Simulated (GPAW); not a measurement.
Records of electronic-structure calculations.

### Arsenene monolayer: simulated STM images

The cell holds 2 atoms: 2 As. Its edges and angles: a = 3.608 Å, b = 3.608 Å, c = 19.395 Å, α = 90.0°, β = 90.0°, γ = 120.0°. Vacuum lies along c.

```xyz
2
Lattice="3.6081 0.0000 0.0000 -1.8040 3.1247 0.0000 0.0000 0.0000 19.3955" Properties=species:S:1:pos:R:3
As    1.8040    1.0416    9.0000
As    0.0000    2.0831   10.3955
```

| Quantity | Value |
| --- | --- |
| method | GPAW, PAW setups; slab in vacuum (and 1 further level or step) |
| program | GPAW 26.7.0 |
| settings of one run | mode pw, cutoff 400 eV, PBE, k mesh (9, 9), fermi-dirac smearing, smearing width 0.05 eV, nbands 160, dipole on, probe 6.8 Å, height 3.5 Å, vac 9 Å, STM (-1.5, 2) V |
| cost | 3 runs, 98 s in all on 1 thread of Arm Neoverse V2, shared host (the runs of this entry) |
| notes | The images are of Tersoff-Hamann type: an s-wave tip, no tip-sample forces, heights closer than in a microscope. The layer’s cell and atoms come from the relaxation; spin-orbit coupling and temperature are left out. |
| work function, both faces (Fermi level placed in the gap by the smearing) | 4.59 eV |
| ionisation energy from the upper face (highest filled level on the mesh) | 5.37 eV |
| electron affinity from the upper face (lowest empty Kohn-Sham level on the mesh) | 3.75 eV |
| dipole along the normal | 2.2e-5 e Å, near the numerical noise |
| corrugation at -1.5 V | 0.219 Å |
| corrugation at 2 V | 0.0892 Å |

The corrugation at constant current is largest at -1.5 V, where the tip height varies by 0.22 Å over the cell. Negative sample bias images filled states, positive bias empty ones. The levels nearest the Fermi level on the mesh lie 1.63 eV apart, so the slab is gapped there: the smearing puts the Fermi level inside the gap, and from either face the ionisation energy is the work function plus 0.79 eV. Both are Kohn-Sham levels on the mesh, and semilocal gaps are too small, so the affinity tends to come out too large and the ionisation energy too small.

[Logs are printed without paths, hosts, clocks, repeated set-up lines and the standing remarks that a program may print on its own settings, such as how far it seeks lower states.]

[Hosts, paths, dates, database ids (printed as entryN), source tags and the programs' standing remarks are cut or masked in the printed files.]
